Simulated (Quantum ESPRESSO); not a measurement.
# Tuning the work function of Hf(0001), part 7 of 14

Which overlayers raise and which lower the work function of Hf(0001), and does electronegativity predict it?

Quantum ESPRESSO 7.5; plane-wave DFT, PBE, GBRV ultrasoft pseudopotentials.

So far. Step 8 (Projected density of states, Si overlayer): The atomic orbitals miss 0.2 % of the occupied states; for empty states the projections can miss much more. Step 9 (Relaxing the ions, Ge overlayer): The relaxation lowers the energy by 17 meV an atom. On the free atoms the largest force ends at 0.022 eV/Å.

### 10. Ground state, Ge overlayer, with startingpot = atomic

Ge.esm.try.in reads:

```
&control
  prefix = 'Ge.esm'
  outdir = './out'
  pseudo_dir = './pseudo'
  calculation = 'scf'
  tprnfor = .true.
/
&system
  ibrav = 0
  nat = 5
  ntyp = 2
  ecutwfc = 40
  ecutrho = 200
  occupations = 'smearing'
  smearing = 'mv'
  degauss = 0.02
  assume_isolated = 'esm'
  esm_bc = 'bc1'
/
&electrons
  conv_thr = 1e-07
  mixing_beta = 0.4
  electron_maxstep = 120
  mixing_mode = 'local-TF'
/
ATOMIC_SPECIES
  Hf  178.4900  hf_pbe_v1.uspp.F.UPF
  Ge  72.6300  ge_pbe_v1.4.uspp.F.UPF
CELL_PARAMETERS angstrom
  3.20000000000000 0.00000000000000 0.00000000000000
  1.60000000000000 2.77128129211020 0.00000000000000
  0.00000000000000 0.00000000000000 26.59360000000000
ATOMIC_POSITIONS crystal
  Hf  0.666666666700 0.666666666700 -0.194359676700
  Hf  0.000000000000 0.000000000000 -0.099178881400
  Hf  0.666666666700 0.666666666700 -0.001965327100
  Hf  0.000000000000 0.000000000000 0.090855281800
  Ge  0.000000000000 0.000000000000 0.194359676700
K_POINTS automatic
  12 12 1 0 0 0
```

On the command line:

```
> OMP_NUM_THREADS=1 mpirun -n 4 pw.x -nk 4 -in Ge.esm.try.in > Ge.esm.try.out
```

The log of the run:

```text
[banner, memory and clock lines left out]
Program PWSCF v.7.5 starts

          URL

     Message from routine setup:
     using ibrav=0 with symmetry is DISCOURAGED, use correct ibrav instead

     G-vector sticks info

     bravais-lattice index     =            0
     lattice parameter (alat)  =       6.0471  a.u.
     unit-cell volume          =    1591.4915 (a.u.)^3
     number of atoms/cell      =            5
     number of atomic types    =            2
     number of electrons       =        62.00
     number of Kohn-Sham states=           37
     kinetic-energy cutoff     =      40.0000  Ry
     charge density cutoff     =     200.0000  Ry
     scf convergence threshold =      1.0E-07
     mixing beta               =       0.4000
     number of iterations used =            8  local-TF  mixing
     Exchange-correlation=  SLA  PW   PBX  PBC
                           (   1   4   3   4   0   0   0)

     Effective Screening Medium Method
     Boundary Conditions: Vacuum-Slab-Vacuum
     total charge in unit cell        =   0.0000
     grid points for fit at edges     =        4

     celldm(1)=   6.047124  celldm(2)=   0.000000  celldm(3)=   0.000000
     celldm(4)=   0.000000  celldm(5)=   0.000000  celldm(6)=   0.000000

     crystal axes: (cart. coord. in units of alat)
               a(1) = (   1.000000   0.000000   0.000000 )
               a(2) = (   0.500000   0.866025   0.000000 )
               a(3) = (   0.000000   0.000000   8.310500 )

     reciprocal axes: (cart. coord. in units 2 pi/alat)
               b(1) = (  1.000000 -0.577350  0.000000 )
               b(2) = (  0.000000  1.154701  0.000000 )
               b(3) = (  0.000000  0.000000  0.120330 )

     PseudoPot. # 1 for Hf read from file:
     ./pseudo/hf_pbe_v1.uspp.F.UPF
     Pseudo is Ultrasoft + core correction, Zval = 12.0
     Generated by new atomic code, or converted to UPF format
     Using radial grid of  921 points,  8 beta functions with:
                l(1) =   0
                l(2) =   0
                l(3) =   0
                l(4) =   1
                l(5) =   1
                l(6) =   2
                l(7) =   2
                l(8) =   3
     Q(r) pseudized with  6 coefficients,  rinner =    1.200   1.200   1.200
                                                       1.200   1.200   1.200
                                                       1.200

     PseudoPot. # 2 for Ge read from file:
     ./pseudo/ge_pbe_v1.4.uspp.F.UPF
     Pseudo is Ultrasoft + core correction, Zval = 14.0
     Generated by new atomic code, or converted to UPF format
     Using radial grid of  873 points,  6 beta functions with:
                l(1) =   0
                l(2) =   0
                l(3) =   1
                l(4) =   1
                l(5) =   2
                l(6) =   2
[...]
iteration #112     ecut=    40.00 Ry     beta= 0.40
     Davidson diagonalization with overlap
     ethr =  8.55E-03,  avg # of iterations =  8.7

     negative rho (up, down):  9.684E-01 0.000E+00

     total energy              =    -854.31846067 Ry
     estimated scf accuracy    <      60.52386726 Ry

     iteration #113     ecut=    40.00 Ry     beta= 0.40
     Davidson diagonalization with overlap
     c_bands:  2 eigenvalues not converged
     c_bands:  1 eigenvalues not converged
     ethr =  8.55E-03,  avg # of iterations = 14.1

     negative rho (up, down):  1.285E+00 0.000E+00

     total energy              =    -856.12607544 Ry
     estimated scf accuracy    <     180.73724336 Ry

     iteration #114     ecut=    40.00 Ry     beta= 0.40
     Davidson diagonalization with overlap
     ethr =  8.55E-03,  avg # of iterations =  1.2

     negative rho (up, down):  1.423E+00 0.000E+00

     total energy              =    -856.27465457 Ry
     estimated scf accuracy    <     114.19796762 Ry

     iteration #115     ecut=    40.00 Ry     beta= 0.40
     Davidson diagonalization with overlap
     ethr =  8.55E-03,  avg # of iterations =  1.0

     negative rho (up, down):  1.406E+00 0.000E+00

     total energy              =    -856.26828469 Ry
     estimated scf accuracy    <     103.12359096 Ry

     iteration #116     ecut=    40.00 Ry     beta= 0.40
     Davidson diagonalization with overlap
     ethr =  8.55E-03,  avg # of iterations =  1.0

     negative rho (up, down):  1.154E+00 0.000E+00

     total energy              =    -856.48179352 Ry
     estimated scf accuracy    <     105.07203540 Ry

     iteration #117     ecut=    40.00 Ry     beta= 0.40
     Davidson diagonalization with overlap
     ethr =  8.55E-03,  avg # of iterations =  1.0

     negative rho (up, down):  1.090E+00 0.000E+00

     total energy              =    -857.31501540 Ry
     estimated scf accuracy    <     116.40169845 Ry

     iteration #118     ecut=    40.00 Ry     beta= 0.40
     Davidson diagonalization with overlap
     ethr =  8.55E-03,  avg # of iterations =  1.0

     negative rho (up, down):  8.555E-01 0.000E+00

     total energy              =    -857.29360516 Ry
     estimated scf accuracy    <     142.61777568 Ry

     iteration #119     ecut=    40.00 Ry     beta= 0.40
     Davidson diagonalization with overlap
     ethr =  8.55E-03,  avg # of iterations =  1.0

     negative rho (up, down):  7.732E-01 0.000E+00

     total energy              =    -857.63713590 Ry
     estimated scf accuracy    <     167.46626173 Ry

     iteration #120     ecut=    40.00 Ry     beta= 0.40
     Davidson diagonalization with overlap
     ethr =  8.55E-03,  avg # of iterations =  1.1

     negative rho (up, down):  7.718E-01 0.000E+00

     total energy              =    -860.95061454 Ry
     estimated scf accuracy    <     181.38538853 Ry

     End of self-consistent calculation

     convergence NOT achieved after 120 iterations: stopping

     XML data file, charge density

                                        0.00s GPU  (    8578 calls)

Note: The following floating-point exceptions are signalling: IEEE_DIVIDE_BY_ZERO IEEE_UNDERFLOW_FLAG
Note: The following floating-point exceptions are signalling: IEEE_DIVIDE_BY_ZERO IEEE_UNDERFLOW_FLAG
Note: The following floating-point exceptions are signalling: IEEE_DIVIDE_BY_ZERO IEEE_UNDERFLOW_FLAG
Note: The following floating-point exceptions are signalling: IEEE_DIVIDE_BY_ZERO IEEE_UNDERFLOW_FLAG
```

Wall time 16 min (4 MPI ranks of Arm Neoverse V1, shared host); peak memory 0.9 GiB.

The run ended without convergence. The estimated SCF accuracy went from 4.72e+03 Ry in the first cycle kept to 5.3 Ry at best and 181 Ry in the last.

From atomic densities this run did not converge under open boundaries; a start from the density of a periodic run is one way round.

### 11. Ground state, Ge overlayer

A plain periodic run, loosely converged, makes a sound starting density. Its levels are not used.

Ge.esm.pre.in is the input of step 10 with these lines changed:

```diff
@@ -1,3 +1,3 @@
 &control
-  prefix = 'Ge.esm'
+  prefix = 'Ge.esm.pre'
   outdir = './out'
@@ -16,7 +16,5 @@
   degauss = 0.02
-  assume_isolated = 'esm'
-  esm_bc = 'bc1'
 /
 &electrons
-  conv_thr = 1e-07
+  conv_thr = 1e-05
   mixing_beta = 0.4
```

On the command line:

```
> OMP_NUM_THREADS=1 mpirun -n 4 pw.x -nk 4 -in Ge.esm.pre.in > Ge.esm.pre.out
```

The log of the run:

```text
[banner, memory and clock lines left out]
Program PWSCF v.7.5 starts
[citation notice left out]

[...]
Message from routine setup:
[...]
bravais-lattice index     =            0
     lattice parameter (alat)  =       6.0471  a.u.
     unit-cell volume          =    1591.4915 (a.u.)^3
     number of atoms/cell      =            5
     number of atomic types    =            2
     number of electrons       =        62.00
     number of Kohn-Sham states=           37
     kinetic-energy cutoff     =      40.0000  Ry
     charge density cutoff     =     200.0000  Ry
     scf convergence threshold =      1.0E-05
     mixing beta               =       0.4000
     number of iterations used =            8  local-TF  mixing
     Exchange-correlation=  SLA  PW   PBX  PBC
                           (   1   4   3   4   0   0   0)

[...]
PseudoPot. # 1 for Hf read from file:
     ./pseudo/hf_pbe_v1.uspp.F.UPF
     Pseudo is Ultrasoft + core correction, Zval = 12.0
     Generated by new atomic code, or converted to UPF format
     Using radial grid of  921 points,  8 beta functions with:
                l(1) =   0
                l(2) =   0
                l(3) =   0
                l(4) =   1
                l(5) =   1
                l(6) =   2
                l(7) =   2
                l(8) =   3
     Q(r) pseudized with  6 coefficients,  rinner =    1.200   1.200   1.200
                                                       1.200   1.200   1.200
                                                       1.200

     PseudoPot. # 2 for Ge read from file:
     ./pseudo/ge_pbe_v1.4.uspp.F.UPF
     Pseudo is Ultrasoft + core correction, Zval = 14.0
     Generated by new atomic code, or converted to UPF format
     Using radial grid of  873 points,  6 beta functions with:
                l(1) =   0
                l(2) =   0
                l(3) =   1
                l(4) =   1
                l(5) =   2
                l(6) =   2
     Q(r) pseudized with  8 coefficients,  rinner =    1.400   1.400   1.400
                                                       1.400   1.400

     atomic species   valence    mass     pseudopotential
     Hf               12.00   178.49000     Hf( 1.00)
     Ge               14.00    72.63000     Ge( 1.00)

      6 Sym. Ops. (no inversion) found

[...]
number of k points=    19  Marzari-Vanderbilt smearing, width (Ry)=  0.0200
[...]
Dense  grid:    76097 G-vectors     FFT dimensions: (  27,  27, 240)

     Smooth grid:    54275 G-vectors     FFT dimensions: (  25,  25, 216)

     Check: negative core charge=   -0.000017

     Initial potential from superposition of free atoms

     starting charge      53.9991, renormalised to      62.0000

     negative rho (up, down):  4.874E-01 0.000E+00
     Starting wfcs are   61 randomized atomic wfcs

     per-process dynamical memory:    78.7 Mb

     Self-consistent Calculation

     iteration #  1     ecut=    40.00 Ry     beta= 0.40
     Davidson diagonalization with overlap
     ethr =  1.00E-02,  avg # of iterations = 14.1

     negative rho (up, down):  5.194E-01 0.000E+00

     total energy              =    -983.63644573 Ry
     estimated scf accuracy    <    2644.35258595 Ry

     iteration #  2     ecut=    40.00 Ry     beta= 0.40
[...]
negative rho (up, down):  3.074E+00 0.000E+00

[...]
total energy              =    -680.17441973 Ry
     estimated scf accuracy    <    2194.60613122 Ry

     iteration #  3     ecut=    40.00 Ry     beta= 0.40
[...]
c_bands:  1 eigenvalues not converged
     c_bands:  2 eigenvalues not converged
[...]
negative rho (up, down):  8.364E-01 0.000E+00

[...]
total energy              =    -760.89202878 Ry
     estimated scf accuracy    <    1382.89372186 Ry

     iteration #  4     ecut=    40.00 Ry     beta= 0.40
[...]
negative rho (up, down):  7.757E-01 0.000E+00

[...]
total energy              =    -879.60776906 Ry
     estimated scf accuracy    <     160.46466154 Ry

     iteration #  5     ecut=    40.00 Ry     beta= 0.40
[...]
negative rho (up, down):  9.733E-01 0.000E+00

[...]
total energy              =    -952.77803726 Ry
     estimated scf accuracy    <    1285.51526301 Ry

     iteration #  6     ecut=    40.00 Ry     beta= 0.40
[...]
negative rho (up, down):  1.206E+00 0.000E+00

[...]
total energy              =    -912.39374704 Ry
     estimated scf accuracy    <    2036.32332913 Ry

[...]
iteration # 39     ecut=    40.00 Ry     beta= 0.40
[...]
negative rho (up, down):  4.463E-01 0.000E+00

[...]
total energy              =    -849.36238931 Ry
     estimated scf accuracy    <       0.00592569 Ry

     iteration # 40     ecut=    40.00 Ry     beta= 0.40
[...]
negative rho (up, down):  4.437E-01 0.000E+00

[...]
total energy              =    -849.36289339 Ry
     estimated scf accuracy    <       0.00043066 Ry

     iteration # 41     ecut=    40.00 Ry     beta= 0.40
[...]
negative rho (up, down):  4.420E-01 0.000E+00

[...]
total energy              =    -849.36284345 Ry
     estimated scf accuracy    <       0.00058533 Ry

     iteration # 42     ecut=    40.00 Ry     beta= 0.40
[...]
negative rho (up, down):  4.414E-01 0.000E+00

[...]
End of self-consistent calculation

          k = 0.0000 0.0000 0.0000 (  6689 PWs)   bands (ev):

   -58.1773 -57.9155 -57.7486 -57.7152 -27.0043 -26.8251 -26.4911 -26.4911
   -26.4573 -26.2958 -26.2958 -26.1649 -26.1289 -26.1289 -26.0755 -26.0755
   -20.4638 -20.4638 -20.4276 -20.3996 -20.3996  -5.8243  -2.8194  -1.8352
    -0.5995   0.2136   2.0211   3.9561   4.3983   4.6698   5.1969   5.1970
     5.2393   5.2393   5.2777   5.4457   5.4458

          k = 0.0000 0.0962 0.0000 (  6739 PWs)   bands (ev):

   -58.1749 -57.9130 -57.7460 -57.7132 -26.9949 -26.8162 -26.5366 -26.5003
   -26.4574 -26.3326 -26.3057 -26.1829 -26.1465 -26.1386 -26.1094 -26.0824
   -20.4642 -20.4608 -20.4258 -20.4011 -20.3999  -5.6998  -2.6167  -1.6394
    -0.4013   0.4229   2.1157   3.8937   4.1968   4.5611   4.8717   4.9868
     5.2307   5.3514   5.4130   5.4798   5.6069

[...]
the Fermi energy is     4.0437 ev

!    total energy              =    -849.36287968 Ry
     estimated scf accuracy    <       0.00000386 Ry
     smearing contrib. (-TS)   =      -0.00224223 Ry
     internal energy E=F+TS    =    -849.36063745 Ry

     The total energy is F=E-TS. E is the sum of the following terms:
     one-electron contribution =   -3603.83702249 Ry
     hartree contribution      =    1810.99161806 Ry
     xc contribution           =    -360.84455520 Ry
     ewald contribution        =    1304.32932218 Ry

     convergence has been achieved in  42 iterations

     negative rho (up, down):  4.414E-01 0.000E+00

     Forces acting on atoms (cartesian axes, Ry/au):

     atom    1 type  1   force =     0.00000000    0.00000000    0.02180775
     atom    2 type  1   force =     0.00000000    0.00000000   -0.02154528
     atom    3 type  1   force =     0.00000000    0.00000000   -0.00010975
     atom    4 type  1   force =     0.00000000    0.00000000    0.00125092
     atom    5 type  2   force =     0.00000000    0.00000000   -0.00140365

     Total force =     0.030714     Total SCF correction =     0.003473
     SCF correction compared to forces is large: reduce conv_thr to get better values

[...]
```

The job ended after 2.8 min (4 MPI ranks; peak memory 0.9 GiB; 11 min of CPU time).

Numbers from this step:

| Property | Result |
| --- | --- |
| free energy | -11556.1707 eV |
| Fermi energy | 4.044 eV |

[end of part 7 of 14]

[Logs are printed without paths, hosts, clocks, repeated set-up lines and the standing remarks that a program may print on its own settings, such as how far it seeks lower states.]

[Hosts, paths, dates, database ids (printed as entryN), source tags and the programs' standing remarks are cut or masked in the printed files.]

[Maps of the electrostatic potential energy from the unnamed code leave out the sawtooth potential of an applied field or a dipole correction, so their vacuum need not be flat; planar profiles and work functions include it.]
